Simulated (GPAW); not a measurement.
# Near-edge structure at the Se K edge of zinc-blende (ZnSe)₁₋ₓ(CdSe)ₓ at x = 0.25, part 2 of 3

What does the Se K edge look like in zinc-blende (ZnSe)₁₋ₓ(CdSe)ₓ at x = 0.25?

GPAW 26.7.0; X-ray absorption from dipole matrix elements to empty bands, plane-wave PAW revPBE.

So far. Step 3 (The field without a hole): The mesh shows a gap of 1.10 eV. The excited electron is kept all the same, so that all members of the series, with or without a gap, are treated alike.

### 5. Spectrum with XCH, Se atom 2

The holes are 8.2 Å apart. In GPAW the data set carries the hole's charge, so charge=0 means a charged cell and charge=-1 a neutral one. The excited electron is kept in the cell, where it fills the lowest empty states and screens the hole. After the field has converged, empty bands are computed with the density fixed and the dipole matrix elements are summed.

The absorber has 2 Zn at 2.46 Å, 1 Zn at 2.47 Å and 1 Cd at 2.60 Å (distorted tetrahedral).

The input, xas.py:

```python
import numpy as np
from ase import Atoms
from ase.parallel import parprint, paropen
from gpaw import GPAW, PW, FermiDirac, Mixer, MixerDif, setup_paths
from gpaw.test import gen
setup_paths.insert(0, '.')
gen('Se', name='fch1s', xcname='revPBE', corehole=(1, 0, 1), write_xml=True)
from gpaw.mpi import world
world.barrier()

atoms = Atoms('ZnSeZnSeZnSeZnSeCdSeZnSeCdSeZnSe',
    cell=[[0, 5.7635, 5.7635],
     [5.7635, 0, 5.7635],
     [5.7635, 5.7635, 0]],
    scaled_positions=[[0.0012237, 0.9990495, 0.9990189],
     [0.1068998, 0.1309042, 0.1308053],
     [0.0012708, 0.0007664, 0.5008828],
     [0.1255087, 0.1259242, 0.6256815],
     [0.0023555, 0.499742, 0.9978231],
     [0.1085847, 0.6301596, 0.1305318],
     [0.0024175, 0.5008285, 0.5005234],
     [0.1272542, 0.6259113, 0.6247547],
     [0.4975288, 0.0029015, 0.9976816],
     [0.6365317, 0.1125963, 0.1376877],
     [0.498688, 0.9985963, 0.5024056],
     [0.6314369, 0.1307274, 0.6070758],
     [0.4990523, 0.5017072, 0.0006328],
     [0.6376533, 0.6142242, 0.1379262],
     [0.5008313, 0.499375, 0.5027843],
     [0.6320669, 0.6299149, 0.6098182]],
    pbc=True)
atoms.calc = calc = GPAW(legacy_gpaw=True, mode=PW(400, force_complex_dtype=True), xc='revPBE', setups={1: 'fch1s'},
    kpts={'size': (3, 3, 3), 'gamma': True}, occupations=FermiDirac(0.04),
    charge=-1, mixer=Mixer(0.1, 5, 50), maxiter=150,
    convergence={'density': 0.0001, 'eigenstates': 1e-6}, txt='scf.txt')
energy = atoms.get_potential_energy() + calc.get_reference_energy()
ef = calc.get_fermi_level()
out = dict(energy=energy, fermi=ef, forces=atoms.get_forces().tolist())
parprint(f'all-electron energy {energy:.4f} eV, Fermi level {ef:.4f} eV')
ev = np.array([[calc.get_eigenvalues(k, s) for k in range(len(calc.get_ibz_k_points()))] for s in range(calc.get_number_of_spins())])
out['homo'], out['lumo'], out['counts'] = ev[ev < ef].max(), ev[ev > ef].min(), sorted(set((ev < ef).sum((0, 2)).tolist()))
out['filled'] = (ev[:, 0] < ef).sum(1).tolist()

from ase.units import Ha
from gpaw.xas import dipole_matrix_elements
nb = int(calc.get_number_of_electrons() / 2) + 196
top, nb = nb, nb + 8 + nb // 12
nscf = calc.fixed_density(kpts={'size': (4, 4, 4), 'gamma': True}, nbands=nb,
    convergence={'bands': top, 'eigenstates': 5e-3}, maxiter=60, txt='nscf.txt')
cell = atoms.cell.array
ops = [cell.T @ U.T @ np.linalg.inv(cell.T) for U in nscf.wfs.kd.symmetry.op_scc]
filled = [72]  # bands filled in the ground state, by spin
E = np.arange(-6, 30, 0.1)
fwhm = np.interp(E, [4, 25], [2.33, 3.5])
Y, X, zero, highest = 0, 0, 1e9, 1e9
for spin in range(nscf.get_number_of_spins()):
    wfs = nscf.wfs
    mine = wfs.bd.get_slice()  # this rank's bands
    A = dipole_matrix_elements(wfs.setups[1])
    eps = np.zeros((wfs.kd.nibzkpts, nb))
    d = np.zeros((3, A.shape[1], wfs.kd.nibzkpts, nb), complex)
    for kpt in wfs.kpt_u:
        if kpt.s == spin and 1 in kpt.P_ani:
            eps[kpt.k, mine] = kpt.eps_n * Ha
            d[:, :, kpt.k, mine] = (kpt.weight * wfs.nspins / 2) ** 0.5 * np.inner(A, kpt.P_ani[1])
    world.sum(eps)
    world.sum(d)
    T = np.einsum('amkn,bmkn->abkn', d, d.conj()).real
    T = sum(np.einsum('ai,ijkn,bj->abkn', R, T, R) for R in ops) / len(ops)
    empty = np.ones_like(eps, bool) & (np.arange(nb) >= filled[spin])
    zero, highest = min(zero, eps[empty].min()), min(highest, eps[:, top - 1].min())
    lines = [(eps, T, empty)] if spin == 0 else lines + [(eps, T, empty)]
for eps, T, empty in lines:
    f = np.einsum('aakn->akn', T).reshape(3, -1)
    x = eps.ravel() - zero
    w = np.interp(x, E, fwhm) / 2.35482
    g = np.exp(-0.5 * ((E[:, None] - x) / w) ** 2) / (w * (2 * np.pi) ** 0.5)
    Y = Y + (f * empty.ravel()) @ g.T
    X = X + (f * ~empty.ravel()) @ g.T
out.update(E=E.round(2).tolist(), xas=Y.tolist(), xes=X.tolist(), zero=zero, valid=highest - zero, nk=len(eps), nb=nb)
for i in range(0, len(E), 10):
    parprint(f'{E[i]:7.2f}', *(f'{v:10.3e}' for v in Y[:, i]))
import json
with paropen('out.json', 'w') as f:
    json.dump(out, f)
```

The run is started by

```
OMP_NUM_THREADS=1 mpirun -n 4 gpaw python xas.py
```

Numbers of over 12 decimals in the logs are rounded to 6 here.

Output:

```text
Input parameters:
  charge: -1
  convergence: {density: 0.0001,
                eigenstates: 1e-06}
  kpts: {gamma: True,
         size: (3, 3, 3)}
  maxiter: 150
  mixer: {backend: pulay,
          beta: 0.1,
          method: separate,
          nmaxold: 5,
          weight: 50}
  mode: {ecut: 400.0,
         force_complex_dtype: True,
         name: pw}
  occupations: {fixmagmom: False,
                name: fermi-dirac,
                width: 0.04}
  setups: {1: fch1s}
  xc: revPBE

Initialize ...

[... PAW data sets ...]

Reference energy: -1113712.482209  # eV

Spin-paired calculation

[... convergence settings ...]
Symmetries present (total): 1
  [... symmetry matrices ...]

27 k-points: 3 x 3 x 3 Monkhorst-Pack grid
14 k-points in the irreducible part of the Brillouin zone
       k-points in crystal coordinates                weights
   0:     0.00000000    0.00000000    0.00000000          1/27
   1:     0.00000000    0.00000000    0.33333333          2/27
   2:     0.00000000    0.33333333   -0.33333333          2/27
   3:     0.00000000    0.33333333    0.00000000          2/27
   4:     0.00000000    0.33333333    0.33333333          2/27
   5:     0.33333333   -0.33333333   -0.33333333          2/27
   6:     0.33333333   -0.33333333    0.00000000          2/27
   7:     0.33333333   -0.33333333    0.33333333          2/27
   8:     0.33333333    0.00000000   -0.33333333          2/27
   9:     0.33333333    0.00000000    0.00000000          2/27
          ...
  13:     0.33333333    0.33333333    0.33333333          2/27

Wave functions: Plane wave expansion
  Cutoff energy: 400.000 eV
  Number of coefficients (min, max): 6879, 6975
  Pulay-stress correction: 0.000000 eV/Ang^3 (de/decut=0.000000)
  Using FFTW library
  Wavefunction extrapolation:
    Improved wavefunction reuse through dual PAW basis

Occupation numbers: Fermi-Dirac:
  width: 0.0400  # eV

Eigensolver
   Davidson(niter=2)

Densities:
  Coarse grid: 40*40*40 grid
  Fine grid: 80*80*80 grid
  Total Charge: 0.000000

Density mixing:
  Method: separate
  Backend: pulay
  Linear mixing parameter: 0.1
  old densities: 5
  Width of damping distribution: 1.1
  Damping of long wavelength oscillations: 50

[... Hamiltonian set-up ...]
Number of atoms: 16
Number of atomic orbitals: 104
Number of bands in calculation: 91
Number of valence electrons: 145
Bands to converge: occupied

... initialized

Initializing position-dependent things.

Density initialized from atomic densities
Creating initial wave functions:
  91 bands from LCAO basis set

                            Zn
                         Se

                Se
                     Zn            Zn
                  Se  Cd
         Se Cd         Se
                            Zn
               Se
                   Zn
                Se

       Se   Zn

Atomic positions and initial magnetic moments

Positions:
   0 Zn    11.515867    5.764898    5.765075    ( 0.0000,  0.0000,  0.0000)
   1 Se     1.508363    1.370013    1.370583    ( 0.0000,  0.0000,  0.0000)
   2 Zn     2.891255    2.894162    0.011741    ( 0.0000,  0.0000,  0.0000)
   3 Se     4.331879    4.329485    1.449134    ( 0.0000,  0.0000,  0.0000)
   4 Zn     8.631216    5.764529    2.893839    ( 0.0000,  0.0000,  0.0000)
   5 Se     4.384245    1.378148    4.257753    ( 0.0000,  0.0000,  0.0000)
   6 Zn     5.771292    2.898700    2.900458    ( 0.0000,  0.0000,  0.0000)
[...]
13 Se     4.335019    4.470052    7.215196    ( 0.0000,  0.0000,  0.0000)
  14 Zn     5.775945    5.784339    5.764689    ( 0.0000,  0.0000,  0.0000)
  15 Se     7.145202    7.157605    7.273432    ( 0.0000,  0.0000,  0.0000)

Unit cell:
           periodic     x           y           z      points  spacing
  1. axis:    yes    0.000000    5.763500    5.763500    40     0.1664
  2. axis:    yes    5.763500    0.000000    5.763500    40     0.1664
  3. axis:    yes    5.763500    5.763500    0.000000    40     0.1664

  Lengths:   8.150820   8.150820   8.150820
  Angles:   60.000000  60.000000  60.000000

Effective grid spacing dv^(1/3) = 0.1815

iter:   1   -54.091827
iter:   2   -53.154448   -0.69  -1.25
iter:   3   -51.080818   -1.04  -1.31
iter:   4   -51.090512   -1.95  -1.60
iter:   5   -51.064589c  -2.36  -1.62
iter:   6   -51.068826c  -3.10  -1.90
iter:   7   -51.053232c  -3.12  -2.33
iter:   8   -51.053745c  -3.43  -2.73
iter:   9   -51.052173c  -4.19  -2.95
iter:  10   -51.052130c  -4.88  -3.14
iter:  11   -51.052080c  -5.74  -3.32
iter:  12   -51.052129c  -5.91  -3.49
iter:  13   -51.052204c  -5.69  -3.62
iter:  14   -51.052208c  -6.52c -3.76
iter:  15   -51.052189c  -6.15c -3.82
iter:  16   -51.052196c  -7.24c -4.11c

Converged after 16 iterations.

Dipole moment: (-25.895355, -29.251593, -33.233326) |e|*Ang

Energy contributions relative to reference atoms: (reference = -1113712.482209)

Kinetic:       +162.009095
Potential:     -144.146201
External:        +0.000000
XC:             -68.526492
Entropy (-ST):   -0.019328
Local:           -0.378933
SIC:             +0.000000
--------------------------
Free energy:    -51.061860
Extrapolated:   -51.052196

Showing only first 2 kpts
 Kpt  Band  Eigenvalues  Occupancy
  0    70      3.98803    2.00000
  0    71      3.99824    2.00000
  0    72      4.87667    2.00000
  0    73      6.27634    1.98985

  1    70      3.69683    2.00000
  1    71      3.75987    2.00000
  1    72      6.07783    1.99993
[...]
Fermi level: 6.48749

No gap
No difference between direct/indirect transitions

Forces in eV/Ang:
  0 Zn   -0.71157   -0.57725   -0.50367
  1 Se    0.12340   -0.09491   -0.13713
  2 Zn    0.58590    0.71880   -0.59213
  3 Se   -0.01223   -0.02302    0.06483
  4 Zn    0.51676   -0.57881    0.72207
  5 Se    0.02049    0.07460   -0.00695
  6 Zn    0.04290    0.02950   -0.05828
[...]
13 Se   -0.05225    0.00434   -0.04020
 14 Zn    0.13978    0.03227   -0.04696
 15 Se   -0.02268    0.01271    0.02325
Scalar-relativistic atomic revPBE calculation for Se (Selenium, Z=34)
Core hole in 1s state (1s occupation: 1.0)
600 radial gridpoints.
|------------------------------------------------|
|------------------------------------------------|
[... the atom generator's iteration count ...]

Energy contributions:
-------------------------
Kinetic:    +1995.481574
XC:           -77.482639
Potential:  -3880.559657
-------------------------
Total:      -1962.560722

state      eigenvalue         ekin         rmax
-----------------------------------------------
1s^1.0 :  -474.677942   596.411018        0.029
2s^2.0 :   -62.893961   119.786899        0.161
2p^6.0 :   -56.458666   117.817713        0.128
3s^2.0 :    -8.982518    28.659067        0.489
3p^6.0 :    -6.776275    26.373243        0.482
3d^10.0:    -2.886747    21.574641        0.430
4s^2.0 :    -1.097571     4.389186        1.424
4p^4.0 :    -0.642289     3.127028        1.630
-----------------------------------------------
(units: Bohr and Hartree)

Generating PAW setup
Kinetic energy of the core from tauc = 1996.649914
Cutoffs:
rc(s)=1.600
rc(p)=1.900
rc(d)=1.600
rc(vbar)=1.440
rc(comp)=1.600
rc(nct)=1.900

Kinetic energy of the core states: 1974.195091
Charge: 1.0
Core electrons: 27.0
Valence electrons: 6.0
Pseudo-core charge: 0.682407
Shape function alpha=3.906
Pseudo-electron charge 7.106942
state    eigenvalue         norm
--------------------------------
4s(2) :    -1.097571     1.139353
*s    :    -0.097571
4p(4) :    -0.642289     1.036457
*p    :     0.357711
*d    :     0.000000
--------------------------------

Diagonalizing with gridspacing h=0.050

state   all-electron     PAW
-------------------------------
4s:      -1.097571    -1.098211
4p:      -0.642289    -0.642865
*d:                   -0.134155
*f:                   -0.020051
-------------------------------
all-electron energy -1113763.5344 eV, Fermi level 6.4875 eV
[...]
27.00  8.488e-08  8.422e-08  8.501e-08
  28.00  7.445e-08  7.399e-08  7.450e-08
  29.00  7.055e-08  7.012e-08  7.054e-08
```

Run time: 8.3 min. Hardware: 4 MPI ranks of Intel Xeon Platinum 8259CL at 2.50GHz (Skylake/Cascade Lake), shared host; peak memory 0.88 GiB; 33 min of CPU time.

The Se K spectrum, Se atom 2, excited-electron core hole (neutral cell) (energy from the bottom of the conduction band, which holds the excited electron; intensity scaled to a mean of 1 over the first 20 eV):

```
E (eV)  intensity
  -2.0       0.00
  -1.0       0.01
   0.0       0.12
   1.0       0.49
   2.0       1.06
   3.0       1.37
   4.0       1.37
   5.0       1.36
   6.0       1.43
   7.0       1.46
   8.0       1.28
   9.0       1.03
  10.0       0.76
  11.0       0.60
  12.0       0.65
  13.0       0.83
  14.0       0.98
  15.0       1.03
  16.0       1.00
  17.0       0.96
  18.0       0.90
  19.0       0.83
  20.0       0.82
  21.0       0.89
  22.0       0.95
  23.0       0.96
  24.0       0.98
  25.0       1.04
  26.0       1.07
  27.0       0.99
  28.0       0.87
  29.0       0.82
```

Main maxima below 28 eV (height): 3.4 eV (1.39), 6.6 eV (1.47), 15.0 eV (1.03) and 25.8 eV (1.07). A K edge sees empty p states on the absorber.

The energy difference (zero at 12695 eV) isn't read as a photon energy: for so heavy an absorber the terms left out (the hole's spin, the functional's error) amount to tens of eV or more.

### 6. Cell without a hole, the energy reference

The absorbing element, whose data set is made anew, changes for the next run, so it gets a reference energy of its own.

The input, scf.py:

```python
import numpy as np
from ase import Atoms
from ase.parallel import parprint, paropen
from gpaw import GPAW, PW, FermiDirac, Mixer, MixerDif, setup_paths
from gpaw.test import gen
setup_paths.insert(0, '.')
gen('Zn', name='nch1s', xcname='revPBE', corehole=(1, 0, 0), write_xml=True)
from gpaw.mpi import world
world.barrier()

atoms = Atoms('ZnSeZnSeZnSeZnSeCdSeZnSeCdSeZnSe',
    cell=[[0, 5.7635, 5.7635],
     [5.7635, 0, 5.7635],
     [5.7635, 5.7635, 0]],
    scaled_positions=[[0.0012237, 0.9990495, 0.9990189],
     [0.1068998, 0.1309042, 0.1308053],
     [0.0012708, 0.0007664, 0.5008828],
     [0.1255087, 0.1259242, 0.6256815],
     [0.0023555, 0.499742, 0.9978231],
     [0.1085847, 0.6301596, 0.1305318],
     [0.0024175, 0.5008285, 0.5005234],
     [0.1272542, 0.6259113, 0.6247547],
     [0.4975288, 0.0029015, 0.9976816],
     [0.6365317, 0.1125963, 0.1376877],
     [0.498688, 0.9985963, 0.5024056],
     [0.6314369, 0.1307274, 0.6070758],
     [0.4990523, 0.5017072, 0.0006328],
     [0.6376533, 0.6142242, 0.1379262],
     [0.5008313, 0.499375, 0.5027843],
     [0.6320669, 0.6299149, 0.6098182]],
    pbc=True)
atoms.calc = calc = GPAW(legacy_gpaw=True, mode=PW(400, force_complex_dtype=True), xc='revPBE', setups={4: 'nch1s'},
    kpts={'size': (3, 3, 3), 'gamma': True}, occupations=FermiDirac(0.02),
    charge=0, mixer=Mixer(0.1, 5, 50), maxiter=150,
    convergence={'density': 0.0001, 'eigenstates': 1e-6}, txt='scf.txt')
energy = atoms.get_potential_energy() + calc.get_reference_energy()
ef = calc.get_fermi_level()
out = dict(energy=energy, fermi=ef, forces=atoms.get_forces().tolist())
parprint(f'all-electron energy {energy:.4f} eV, Fermi level {ef:.4f} eV')
ev = np.array([[calc.get_eigenvalues(k, s) for k in range(len(calc.get_ibz_k_points()))] for s in range(calc.get_number_of_spins())])
out['homo'], out['lumo'], out['counts'] = ev[ev < ef].max(), ev[ev > ef].min(), sorted(set((ev < ef).sum((0, 2)).tolist()))
out['filled'] = (ev[:, 0] < ef).sum(1).tolist()
import json
with paropen('out.json', 'w') as f:
    json.dump(out, f)
```

The run is started by

```
OMP_NUM_THREADS=1 mpirun -n 4 gpaw python scf.py
```

Output:

```text
Input parameters:
  convergence: {density: 0.0001,
                eigenstates: 1e-06}
  kpts: {gamma: True,
         size: (3, 3, 3)}
  maxiter: 150
  mixer: {backend: pulay,
          beta: 0.1,
          method: separate,
          nmaxold: 5,
          weight: 50}
  mode: {ecut: 400.0,
         force_complex_dtype: True,
         name: pw}
  occupations: {fixmagmom: False,
                name: fermi-dirac,
[...]
*s    :     0.783325
4p(0) :    -0.040034     1.006928
*p    :     0.959966
3d(10):    -0.370382     0.153288
*d    :     0.629618
--------------------------------

Diagonalizing with gridspacing h=0.050

state   all-electron     PAW
-------------------------------
4s:      -0.216675    -0.216841
4p:      -0.040034    -0.040055
3d:      -0.370382    -0.371054
*f:                    0.069890
-------------------------------
all-electron energy -1126458.8869 eV, Fermi level 4.4460 eV
[key lines of the parts left out:]
Converged after 17 iterations.
Dipole moment: (-25.187715, -28.468135, -32.472352) |e|*Ang
Free energy:    -42.274578
Fermi level: 4.44595
```

The job ended after 97 s (4 MPI ranks; peak memory 0.39 GiB; 6.5 min of CPU time).

Reference energy: -1126458.887 eV with the cores included.

[end of part 2 of 3]

[Banner, clock and machine lines of the logs are left out without a mark of their own.]

[Logs are printed without paths, hosts, clocks, repeated set-up lines and the standing remarks that a program may print on its own settings, such as how far it seeks lower states.]

[Hosts, paths, dates, database ids (printed as entryN), source tags and the programs' standing remarks are cut or masked in the printed files.]

[Lists of maxima count a maximum above −3 eV only where it reaches 4 % of the highest in the window and stands out from its surroundings by 2 % of it (1.5 % where it reaches 55 %); shoulders and weaker maxima are passed over, and of the rest the first, up to two pre-edge ones and the few strongest are named.]
